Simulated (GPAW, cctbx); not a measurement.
# MgO under hydrostatic strain (HSE06): the 111 structure factor

Question: how do the X-ray and electron structure factors of 111 follow the lattice constant, and does the bonding part keep its size?

MgO (Fm-3m, 8 atoms in the cube) is run at 6 fixed lattice constants; settings at the smallest: HSE06, 500 eV, 6×6×6 k-points, Fermi–Dirac width 0.02 eV. All densities: GPAW, HSE06, all-electron density rebuilt from PAW with PBE cores, static atoms, no spin–orbit coupling; “free” means superposed spherical PBE atoms. The hybrid runs use crystal symmetry and one coarse mesh, with no separate check of either. F and V are absolute values.

```
 a (Å)   d (Å)  F free (e)  F crystal (e)  ΔF (e)  V free (V)  V crystal (V)  Δρ at the bond midpoint (e/Å³)
4.0858  2.3589       12.69          11.24   -1.45       1.239          1.780                           +0.04
4.2049  2.4277       12.62          11.16   -1.47       1.226          1.759                           +0.04
4.2560  2.4572       12.60          11.12   -1.48       1.221          1.751                           +0.04
4.3113  2.4891       12.57          11.08   -1.49       1.214          1.743                           +0.04
4.3667  2.5211       12.55          11.04   -1.51       1.207          1.736                           +0.03
```

**Problem.** Fit |V(111)| of the crystal against a and predict it at a = 4.1496 Å.

Take x = a − 4.2. Least squares by hand for |V| = A + B·x, n = 5: Σx = 0.22470, Σy = 8.7690, Σx² = 0.056378, Σxy = 0.3868. B = (nΣxy − ΣxΣy)/(nΣx² − (Σx)²) = -0.1576, A = (Σy − BΣx)/n = 1.7609. Residuals: +0.001, -0.001, -0.001, 0.000, +0.001 V.

At x = -0.0504 the line gives 1.769 V.

A parabola through the same points has an x² coefficient of +0.1236 (r.m.s. residual 0.000, against 0.001 for the line) and gives 1.768 V.

The withheld run gives 1.768 V: the line misses by +0.001 and the parabola by 0.000 V, on a range of 0.044 V across the series. Its full row: a (Å) 4.1496, d (Å) 2.3958, F free (e) 12.65, F crystal (e) 11.20, ΔF (e) -1.46, V free (V) 1.232, V crystal (V) 1.768, Δρ at the bond midpoint (e/Å³) +0.04.

|V| falls by 0.007 V, or 0.4 %, for each per cent of expansion. The bonding part ΔF goes from -1.45 e at the smallest cell to -1.51 e at the largest, nearly constant. In V it is worth +43.7 to +43.8 %.

Measured cost of this study's runs, whether or not they are used above (MgO), on shared hosts:

| program | run | level | atoms | k-mesh | cutoff | hardware | runs | wall time |
| --- | --- | --- | --- | --- | --- | --- | --- | --- |
| GPAW | SCF and density | HSE06 | 2 | 6×6×6 | 500 eV | 4 MPI ranks of Arm Neoverse N1 | 5 | 20 to 28 min each |
| cctbx | structure factors | – | – | – | – | 1 thread of Arm Neoverse N1 | 5 | 0.42 to 0.7 s each |
| GPAW | SCF and density | HSE06 | 2 | 6×6×6 | 500 eV | 4 MPI ranks of AMD EPYC 9B14 (Zen 4) | 1 | 8.4 min |
| cctbx | structure factors | – | – | – | – | 1 thread of AMD EPYC 9B14 (Zen 4) | 1 | 0.26 s |

Each time is that of one step. Some steps read the files of earlier runs, which need not all be listed here.

[Logs are printed without paths, hosts, clocks, repeated set-up lines and the standing remarks that a program may print on its own settings, such as how far it seeks lower states.]
